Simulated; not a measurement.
# B on Sr(100): change of the work function

Wanted: Δφ(θ) for B/Sr(100), starting from the hollow site.

Calculated with an electronic-structure code; plane-wave DFT, PBE, built-in PAW, in the first sound run; inputs show where later runs differ.

### Step 1. Starting point

The cell holds 4 atoms: 4 Sr. Cell: a = 4.299 Å, b = 4.299 Å, c = 27.120 Å, α = 90.0°, β = 90.0°, γ = 90.0°. Vacuum lies along c.

### Step 2. The clean slab

The bare slab comes first, as the zero from which every change is counted. The two lowest layers are held at bulk places and the upper ones relax. The dipole correction removes the false field that a one-sided slab makes across the periodic vacuum, so each face gets a flat vacuum level of its own.

File input.yaml:

```yaml
crystal:
  lattice:
    - [4.2992092296, 0.0, 0.0]
    - [0.0, 4.2992092296, 0.0]
    - [0.0, 0.0, 27.12]
  atoms:
    - { symbol: Sr, position: [0.5, 0.5, 0.3318584071] }
    - { symbol: Sr, position: [0.0, 0.0, 0.4439528024] }
    - { symbol: Sr, position: [0.5, 0.5, 0.5560471976] }
    - { symbol: Sr, position: [0.0, 0.0, 0.6681415929] }
kpoints:
  mp_grid: { grid: [7, 7, 1] }
hamiltonian:
  xc: pbe
scf:
  occupations: { method: fermi_dirac, width: 0.1 }
  convergence: { dr2_threshold: 1.0e-08 }
efield:
  axis: 3
  dipole_correction: true
  ramp_position: 0.97
  ramp_width: 0.06
relax:
  f_tol: 0.02
  max_steps: 60
  constraints: [{ sites: [0, 1] }]
output:
  write_potential: true
  write_density: true
  volumetric_format: npy
```

Launch:

```
> dft run input.yaml --threads 8 --pin off --max-ram 12288MiB --backend cpu --events-out ev --progress --plain --runs-dir out
```

Numbers of over 12 decimals in the logs are rounded to 6 here.

What it wrote:

```text
Engine: dft, aarch64-unknown-linux-gnu
Pseudopotentials: kind: paw
Pseudopotential: Sr, paw, valence charge 10, recommended cutoff 420 eV (normal), Sr.paw
Functional definition: PBE
  parameter kappa = 0.804
  parameter beta = 0.066725
  exchange = pbe_x(kappa = kappa, mu = beta*pi^2/3)
  correlation = pbe_c(beta = beta)
Crystal: 4 atoms, lattice volume = 501.264 Å³
Basis set: ecut = 420 eV, 9763 PW (Γ), exchange–correlation on 60×60×384 points (8 copies of the dense FFT grid, shifted against one another)
Bands: 24, of which v1, the nominal top of the filled ones, is band 20 counted from 1 (19 counted from 0)
Symmetry: 8 space group operations
k-points: 10 of 49
Non-local potential: Sr, projectors of the file, l = 0: 3, l = 1: 2, l = 2: 2
PAW form: soft (Blöchl's): semilocal exchange-correlation on the pseudo side does not see the compensation charge
PAW one-centre angular grid: Sr, 110 points (default); XC on 64 Gauss nodes
Initial density: superposition of atomic densities (neutral atoms: chi_scale 0, normalization atom), corrected by the library's trained network
Initial wavefunctions: pseudopotential atomic-orbital guess
Functional: x = pbe(κ = 0.804, μ = 0.219515), c = pbe(β = 0.066725)
SCF iter   1: F=—  HF=-14176.234836 eV  |F-HF|=—  |Δ(HF+E_count)|=         —  Δρ=2.56e-3  dr2=1.24e0  ethr=1.77e-3  p=0.000 e·Å  D=3.62e-14 V/Å  ΔV_dip=-0.00 eV  dr2_dipole=5.79e-11  V_vac-E_F(+/−)=2.34/2.34 eV  ⟨swp⟩=14.4  Hψ=3684  notcnv=0
efield: sawtooth ramp at fractional position 0.9700 (set: `efield.ramp_position`, or a place that a band, a saddle search or an elastic batch's reference lends), width 0.0600; the density the first Hamiltonian is built on has a dipole p = 0.000 e·Å; the dipole correction subtracts the counter field D = 3.62e-14 V/Å, which shifts the + side's vacuum level by -0.00 eV against the − side's; the planar-averaged density in the ramp window peaks in size at 9.4e-7 e/Å³
automatic band count: the SCF goes on with 28 bands, as 24 were too few: the levels above may hold too much charge
preconditioner: auto → LDOS  [metal: Δε(μ)=0.047 eV  Ē_g=2.119 eV  σ=0.100 eV  W_gap=0.12  n_scr=50 (ndim 8)  ℏωp=4.7 eV  f_vac=0.474  D(μ)=5.53/eV (n_scr^D=12)  β→1.0]
SCF iter   2: F=—  HF=-14176.170580 eV  |F-HF|=—  |Δ(HF+E_count)|=   6.43e-2  Δρ=9.46e-4  dr2=1.38e-2  ethr=1.77e-3  p=-0.000 e·Å  D=-1.01e-4 V/Å  ΔV_dip=0.00 eV  dr2_dipole=3.47e-5  V_vac-E_F(+/−)=2.60/2.60 eV  ⟨swp⟩=3.1  Hψ=410  notcnv=0
SCF iter   3: F=—  HF=-14176.172236 eV  |F-HF|=—  |Δ(HF+E_count)|=   1.66e-3  Δρ=4.96e-4  dr2=6.15e-3  ethr=3.46e-5  p=-0.000 e·Å  D=-4.35e-5 V/Å  ΔV_dip=0.00 eV  dr2_dipole=1.87e-5  V_vac-E_F(+/−)=2.57/2.57 eV  ⟨swp⟩=2.0  Hψ=470  notcnv=0
SCF iter   4: F=—  HF=-14176.171888 eV  |F-HF|=—  |Δ(HF+E_count)|=   3.47e-4  Δρ=1.18e-4  dr2=1.08e-3  ethr=1.54e-5  p=0.000 e·Å  D=2.28e-5 V/Å  ΔV_dip=-0.00 eV  dr2_dipole=4.82e-6  V_vac-E_F(+/−)=2.56/2.56 eV  ⟨swp⟩=1.0  Hψ=280  notcnv=0
SCF iter   5: F=—  HF=-14176.171901 eV  |F-HF|=—  |Δ(HF+E_count)|=   1.26e-5  Δρ=3.76e-5  dr2=3.90e-5  ethr=2.70e-6  p=0.000 e·Å  D=3.08e-5 V/Å  ΔV_dip=-0.00 eV  dr2_dipole=1.64e-7  V_vac-E_F(+/−)=2.56/2.56 eV  ⟨swp⟩=1.3  Hψ=285  notcnv=0
SCF iter   6: F=—  HF=-14176.171872 eV  |F-HF|=—  |Δ(HF+E_count)|=   2.95e-5  Δρ=1.84e-5  dr2=3.59e-6  ethr=9.75e-8  p=0.000 e·Å  D=1.30e-5 V/Å  ΔV_dip=-0.00 eV  dr2_dipole=1.92e-8  V_vac-E_F(+/−)=2.56/2.56 eV  ⟨swp⟩=2.3  Hψ=440  notcnv=0
SCF iter   7: F=—  HF=-14176.171932 eV  |F-HF|=—  |Δ(HF+E_count)|=   6.02e-5  Δρ=5.24e-6  dr2=4.68e-7  ethr=8.98e-9  p=0.000 e·Å  D=7.41e-6 V/Å  ΔV_dip=-0.00 eV  dr2_dipole=1.03e-8  V_vac-E_F(+/−)=2.56/2.56 eV  ⟨swp⟩=2.2  Hψ=427  notcnv=0
SCF iter   8: F=—  HF=-14176.171932 eV  |F-HF|=—  |Δ(HF+E_count)|=   5.62e-8  Δρ=2.16e-6  dr2=5.94e-8  ethr=1.17e-9  p=0.000 e·Å  D=1.94e-6 V/Å  ΔV_dip=-0.00 eV  dr2_dipole=2.12e-9  V_vac-E_F(+/−)=2.56/2.56 eV  ⟨swp⟩=2.0  Hψ=446  notcnv=0
SCF iter   9: F=-14176.171932 eV  HF=-14176.171932 eV  |F-HF|=3.39e-9  |Δ(HF+E_count)|=   2.96e-9  Δρ=5.15e-7  dr2=5.59e-9  ethr=2.50e-11  p=0.000 e·Å  D=7.56e-7 V/Å  ΔV_dip=-0.00 eV  dr2_dipole=4.14e-10  V_vac-E_F(+/−)=2.56/2.56 eV  ⟨swp⟩=10.2  Hψ=2005  notcnv=0
SCF 1 converged in 9 iterations: F = -14176.171932 eV  dr2 = 5.59e-9
  greatest PAW one-centre occupation: 0.988 electrons in one spin orbital (limit 2), on the Sr atom at site 0 (counted from 0), in its partial waves of l = 0
relax step   1: F+E_penalty+E_count = -14176.17193184 eV  Δ(F+E_penalty+E_count) = +0.000e0 eV  max|allowed force component| = 7.501e-2 eV/Å  Δτ_max = 0.0000 Å  (9 SCF iters, accepted)
Bands: 28, of which v1, the nominal top of the filled ones, is band 20 counted from 1 (19 counted from 0)
Initial density: handed on by an earlier stage of this run
Initial wavefunctions: those handed on with the density
iter 1 solved again at ethr=1.41e-5 eV; its pass at ethr=3.10e-3 eV (dr2=5.64e-3 eV) is discarded
SCF iter   1: F=—  HF=-14176.174622 eV  |F-HF|=—  |Δ(HF+E_count)|=         —  Δρ=3.15e-4  dr2=5.28e-3  ethr=1.41e-5  p=0.000 e·Å  D=7.52e-7 V/Å  ΔV_dip=-0.00 eV  dr2_dipole=2.03e-4  V_vac-E_F(+/−)=2.57/2.57 eV  ⟨swp⟩=2.9  Hψ=1003  notcnv=0
efield: sawtooth ramp at fractional position 0.9700 (set: `efield.ramp_position`, or a place that a band, a saddle search or an elastic batch's reference lends), width 0.0600; the density the first Hamiltonian is built on has a dipole p = 0.000 e·Å; the dipole correction subtracts the counter field D = 7.52e-7 V/Å, which shifts the + side's vacuum level by -0.00 eV against the − side's; the planar-averaged density in the ramp window peaks in size at 6.6e-7 e/Å³
preconditioner: auto → LDOS  [metal: Δε(μ)=0.102 eV  Ē_g=2.163 eV  σ=0.100 eV  W_gap=0.25  n_scr=50 (ndim 8)  ℏωp=4.7 eV  f_vac=0.474  D(μ)=5.07/eV (n_scr^D=10)  β→1.0]
SCF iter   2: F=—  HF=-14176.174262 eV  |F-HF|=—  |Δ(HF+E_count)|=   3.60e-4  Δρ=1.06e-4  dr2=4.82e-4  ethr=1.32e-5  p=0.003 e·Å  D=1.17e-3 V/Å  ΔV_dip=-0.03 eV  dr2_dipole=1.77e-4  V_vac-E_F(+/−)=2.53/2.56 eV  ⟨swp⟩=1.3  Hψ=285  notcnv=0
SCF iter   3: F=—  HF=-14176.174234 eV  |F-HF|=—  |Δ(HF+E_count)|=   2.88e-5  Δρ=3.75e-5  dr2=3.01e-5  ethr=1.20e-6  p=0.001 e·Å  D=4.21e-4 V/Å  ΔV_dip=-0.01 eV  dr2_dipole=5.64e-7  V_vac-E_F(+/−)=2.55/2.56 eV  ⟨swp⟩=2.1  Hψ=380  notcnv=0
SCF iter   4: F=—  HF=-14176.174188 eV  |F-HF|=—  |Δ(HF+E_count)|=   4.53e-5  Δρ=1.97e-5  dr2=5.62e-6  ethr=7.51e-8  p=0.001 e·Å  D=2.53e-4 V/Å  ΔV_dip=-0.01 eV  dr2_dipole=6.47e-7  V_vac-E_F(+/−)=2.56/2.56 eV  ⟨swp⟩=2.0  Hψ=462  notcnv=0
SCF iter   5: F=—  HF=-14176.174253 eV  |F-HF|=—  |Δ(HF+E_count)|=   6.44e-5  Δρ=5.23e-6  dr2=1.06e-6  ethr=1.41e-8  p=0.001 e·Å  D=2.08e-4 V/Å  ΔV_dip=-0.01 eV  dr2_dipole=3.40e-7  V_vac-E_F(+/−)=2.56/2.56 eV  ⟨swp⟩=2.0  Hψ=344  notcnv=0
SCF iter   6: F=—  HF=-14176.174253 eV  |F-HF|=—  |Δ(HF+E_count)|=   9.46e-8  Δρ=1.91e-6  dr2=3.44e-8  ethr=2.64e-9  p=0.001 e·Å  D=1.86e-4 V/Å  ΔV_dip=-0.01 eV  dr2_dipole=5.57e-10  V_vac-E_F(+/−)=2.56/2.56 eV  ⟨swp⟩=1.9  Hψ=310  notcnv=0
SCF iter   7: F=-14176.174253 eV  HF=-14176.174253 eV  |F-HF|=6.46e-10  |Δ(HF+E_count)|=   9.65e-9  Δρ=5.33e-7  dr2=1.91e-9  ethr=2.50e-11  p=0.000 e·Å  D=1.80e-4 V/Å  ΔV_dip=-0.00 eV  dr2_dipole=1.36e-10  V_vac-E_F(+/−)=2.56/2.56 eV  ⟨swp⟩=10.8  Hψ=2047  notcnv=0
SCF 2 converged in 7 iterations: F = -14176.174253 eV  dr2 = 1.91e-9
  greatest PAW one-centre occupation: 0.988 electrons in one spin orbital (limit 2), on the Sr atom at site 3 (counted from 0), in its partial waves of l = 0
relax step   2: F+E_penalty+E_count = -14176.17425281 eV  Δ(F+E_penalty+E_count) = -2.321e-3 eV  max|allowed force component| = 4.859e-2 eV/Å  Δτ_max = 0.0451 Å  (7 SCF iters, accepted)
SCF iter   1: F=—  HF=-14176.176297 eV  |F-HF|=—  |Δ(HF+E_count)|=         —  Δρ=6.04e-4  dr2=2.48e-2  ethr=5.29e-4  p=0.000 e·Å  D=1.80e-4 V/Å  ΔV_dip=-0.00 eV  dr2_dipole=6.07e-3  V_vac-E_F(+/−)=2.57/2.57 eV  ⟨swp⟩=6.4  Hψ=850  notcnv=0
efield: sawtooth ramp at fractional position 0.9700 (set: `efield.ramp_position`, or a place that a band, a saddle search or an elastic batch's reference lends), width 0.0600; the density the first Hamiltonian is built on has a dipole p = 0.000 e·Å; the dipole correction subtracts the counter field D = 1.80e-4 V/Å, which shifts the + side's vacuum level by -0.00 eV against the − side's; the planar-averaged density in the ramp window peaks in size at 6.6e-7 e/Å³
preconditioner: auto → LDOS  [metal: Δε(μ)=0.101 eV  Ē_g=2.171 eV  σ=0.100 eV  W_gap=0.25  n_scr=50 (ndim 8)  ℏωp=4.7 eV  f_vac=0.478  D(μ)=5.12/eV (n_scr^D=10)  β→1.0]
SCF iter   2: F=—  HF=-14176.176052 eV  |F-HF|=—  |Δ(HF+E_count)|=   2.45e-4  Δρ=2.28e-4  dr2=8.82e-3  ethr=6.19e-5  p=0.007 e·Å  D=2.54e-3 V/Å  ΔV_dip=-0.07 eV  dr2_dipole=5.35e-3  V_vac-E_F(+/−)=2.50/2.57 eV  ⟨swp⟩=1.8  Hψ=377  notcnv=0
SCF iter   3: F=—  HF=-14176.175870 eV  |F-HF|=—  |Δ(HF+E_count)|=   1.83e-4  Δρ=8.94e-5  dr2=7.86e-4  ethr=2.20e-5  p=0.003 e·Å  D=1.11e-3 V/Å  ΔV_dip=-0.03 eV  dr2_dipole=3.17e-4  V_vac-E_F(+/−)=2.54/2.57 eV  ⟨swp⟩=1.0  Hψ=280  notcnv=0
SCF iter   4: F=—  HF=-14176.175892 eV  |F-HF|=—  |Δ(HF+E_count)|=   2.26e-5  Δρ=5.38e-5  dr2=1.99e-4  ethr=1.96e-6  p=0.002 e·Å  D=6.16e-4 V/Å  ΔV_dip=-0.02 eV  dr2_dipole=5.60e-5  V_vac-E_F(+/−)=2.55/2.57 eV  ⟨swp⟩=2.0  Hψ=300  notcnv=0
SCF iter   5: F=—  HF=-14176.175884 eV  |F-HF|=—  |Δ(HF+E_count)|=   7.77e-6  Δρ=1.93e-5  dr2=4.93e-5  ethr=4.96e-7  p=0.002 e·Å  D=5.60e-4 V/Å  ΔV_dip=-0.02 eV  dr2_dipole=2.02e-5  V_vac-E_F(+/−)=2.55/2.57 eV  ⟨swp⟩=1.0  Hψ=280  notcnv=0
SCF iter   6: F=—  HF=-14176.175849 eV  |F-HF|=—  |Δ(HF+E_count)|=   3.48e-5  Δρ=5.29e-6  dr2=1.23e-6  ethr=1.23e-7  p=0.001 e·Å  D=5.24e-4 V/Å  ΔV_dip=-0.01 eV  dr2_dipole=3.80e-7  V_vac-E_F(+/−)=2.55/2.57 eV  ⟨swp⟩=1.0  Hψ=280  notcnv=0
SCF iter   7: F=—  HF=-14176.175911 eV  |F-HF|=—  |Δ(HF+E_count)|=   6.13e-5  Δρ=2.08e-6  dr2=3.03e-8  ethr=3.09e-9  p=0.001 e·Å  D=5.13e-4 V/Å  ΔV_dip=-0.01 eV  dr2_dipole=2.30e-11  V_vac-E_F(+/−)=2.55/2.57 eV  ⟨swp⟩=2.4  Hψ=476  notcnv=0
SCF iter   8: F=-14176.175911 eV  HF=-14176.175911 eV  |F-HF|=6.46e-10  |Δ(HF+E_count)|=   6.66e-9  Δρ=4.31e-7  dr2=1.64e-9  ethr=2.50e-11  p=0.001 e·Å  D=5.09e-4 V/Å  ΔV_dip=-0.01 eV  dr2_dipole=3.92e-10  V_vac-E_F(+/−)=2.55/2.57 eV  ⟨swp⟩=10.3  Hψ=2035  notcnv=0
SCF 3 converged in 8 iterations: F = -14176.175911 eV  dr2 = 1.64e-9
relax step   3: F+E_penalty+E_count = -14176.17591080 eV  Δ(F+E_penalty+E_count) = -1.658e-3 eV  max|allowed force component| = 2.529e-3 eV/Å  Δτ_max = 0.0891 Å  (8 SCF iters, accepted)
NSCF: frozen V_eff on 10 k-points
the band table was solved once a step of the walk had ended and its energy, with any forces and stress, was formed, with the checks that follow a solve (1699 applications of the Hamiltonian). They found nothing against the state; the energy, forces and stress were not computed again (output.eigenvalues in the input reference)
WARN: The output density's exchange-correlation potential varies sharply where the density is thin. Do not read a vacuum level from v_tot or v_xc, or from such a field of the output density. On a cell that repeats whose density bears no net charge and no dipole along the vacuum's axis use v_es (v_loc + v_h of the components); under efield.dipole_correction with no amplitude use v_es + v_field, which holds any externa [...]
SCF converged after 8 iterations
Free energy (F): -14176.175911 eV
Harris-Foulkes:  -14176.175911 eV  (|F-HF|=6.46e-10)
Internal energy: -14176.006467 eV  (E = F + TS)
E sigma→0 (E₀):  -14176.091189 eV
Entropy (-TS):   -0.169443 eV (-42.361 meV/atom)
Fermi energy:    0.877926 eV
Dipole field:    D = 0.000493 V/Å  (p = 0.001365 e·Å, saw-weighted, corrected)
Work function:   Φ+ = 2.5535 eV   Φ− = 2.5668 eV
Levels:          The Fermi level and band energies are counted from a zero that moves with the ramp; work functions are not
--- Per-component energies (eV) ---
  E_band       = -719.343911
  E_kinetic    = 963.119246
  E_local      = -14517.153522  (includes V_loc(G=0)·N_el)
  E_nonlocal   = 811.705243
  E_hartree    = 6410.343500
  E_xc         = -683.293744
  E_vxc        = -634.820342  (∫ρ·V_xc dr)
  E_paw        = -10778.881279  (= ΣΔE_a)
  E_vpaw       = -162.882157  (= ΣTr[D̂ρ^β])
  E_aug_tail   = -0.000005  (compensation charges beyond the density's cutoff)
  E_efield     = 0.000000  (sawtooth field / dipole correction)
  E_vefield    = 0.000840  (∫n·V_field dr)
  E_ewald      = 3618.154092
  E_smearing   = -0.169443  (= −TS)
  E_closure    = 0.000000  (closes the sum)
  Σ components = -14176.175911   (vs F -14176.175911, Δ=0.00e0)
--- Forces (eV/Å), atoms counted from 1 ---
  atom   1  Sr     0.00000000     0.00000000     0.07586789
  atom   2  Sr     0.00000000     0.00000000    -0.07612026
  atom   3  Sr     0.00000000     0.00000000    -0.00227057
  atom   4  Sr    -0.00000000     0.00000000     0.00252949
  max |Σ_I F_I| component: 6.55e-6 eV/Å
--- Band table (eV; the first three rows and the last of 10) ---
  k-point 0: bands = [... 16 lower, -2.5198, -1.9522, -1.0394, -0.1133, 1.3219, 1.3460, 1.3865, 1.5905, ... 4 higher]
  k-point 1: bands = [... 16 lower, -2.3107, -1.7553, -0.8555, 0.0661, 1.3130, 1.4119, 1.4827, 1.5769, ... 4 higher]
  k-point 2: bands = [... 16 lower, -1.7206, -1.2143, -0.3814, 0.5068, 1.0167, 1.3097, 1.5244, 1.7080, ... 4 higher]
  k-point 9: bands = [... 16 lower, 0.2289, 0.5402, 0.6610, 0.9108, 1.2522, 1.3436, 1.4278, 1.4382, ... 4 higher]
--- Relaxed structure (3 steps of the walk, 3 accepted, 0 SCFs on fresh bases) ---
  F+E_penalty+E_count = -14176.17591080 eV   max|allowed force component| = 2.529e-3 eV/Å
  atoms:
    - { symbol: Sr, position: [0.5, 0.5, 0.331858] }
    - { symbol: Sr, position: [0.0, 0.0, 0.443953] }
    - { symbol: Sr, position: [0.5, 0.5, 0.554717] }
    - { symbol: Sr, position: [0, 0.0, 0.663192] }
```

Run time: 4.5 s. Hardware: 8 threads of Arm Neoverse V2, shared host; peak memory 0.92 GiB.

Relaxation path:

```csv
step,energy less that of the first step (eV),largest force component (eV/Å)
1,0.0000,0.0750
2,-0.0023,0.0486
3,-0.0040,0.0025
```

Forces are held to the 8 operations that the run works with; a distortion that breaks them can't arise in this run.

The atoms that moved most (Å):

```csv
atom,dx,dy,dz,length
Sr4,0.000,0.000,-0.134,0.134
Sr3,0.000,0.000,-0.036,0.036
```

The relaxed structure:

```cif
data_structure
_symmetry_space_group_name_H-M 'P 1'
_symmetry_Int_Tables_number 1
_cell_length_a 4.2992
_cell_length_b 4.2992
_cell_length_c 27.1200
_cell_angle_alpha 90.000
_cell_angle_beta 90.000
_cell_angle_gamma 90.000
_cell_volume 501.26
loop_
_atom_site_label
_atom_site_type_symbol
_atom_site_fract_x
_atom_site_fract_y
_atom_site_fract_z
_atom_site_occupancy
Sr1 Sr 0.50000 0.50000 0.33186 1
Sr2 Sr 0.00000 0.00000 0.44395 1
Sr3 Sr 0.50000 0.50000 0.55472 1
Sr4 Sr 0.00000 0.00000 0.66319 1
```

This step gave:

```yaml
energy_at_zero_smearing: -14176.0912 eV
work_function_upper_face: 2.553 eV
dipole_along_the_normal: 0.001365 e·Å
```

Running mean over 3.04 Å of the planar mean; the ramp of the sawtooth is left out. Table of electron's electrostatic potential energy less the Fermi level by z:

```csv
z (Å),electron's electrostatic potential energy less the Fermi level (eV)
3.5,2.56
4.0,2.56
4.5,2.55
5.0,2.51
5.5,2.43
6.0,2.26
6.5,1.87
7.0,0.906
7.5,-1.19
8.0,-3.17
8.5,-3.94
9.0,-4.12
9.5,-4.10
10.0,-4.01
10.5,-3.94
11.0,-3.89
11.5,-3.87
12.0,-3.88
12.5,-3.92
13.0,-3.99
13.5,-4.07
14.0,-4.00
14.5,-3.91
15.0,-3.90
15.5,-3.95
16.0,-4.15
16.5,-4.40
17.0,-4.29
17.5,-4.18
18.0,-4.14
18.5,-3.92
19.0,-3.12
19.5,-1.12
20.0,0.948
20.5,1.87
21.0,2.25
21.5,2.42
22.0,2.50
22.5,2.53
23.0,2.54
23.5,2.55
24.0,2.55
```

The relaxation took 3 steps and lowered the energy by 0.0040 eV; the largest force on the free atoms ends at 0.0025 eV/Å.

The work function of the upper face is 2.55 eV.

[end of part 1 of 5]

[Logs are printed without paths, hosts, clocks, repeated set-up lines and the standing remarks that a program may print on its own settings, such as how far it seeks lower states.]

[Hosts, paths, dates, database ids (printed as entryN), source tags and the programs' standing remarks are cut or masked in the printed files.]

[Maps of the electrostatic potential energy from the program leave out the sawtooth potential of an applied field or a dipole correction, so their vacuum need not be flat; planar profiles and work functions include it.]
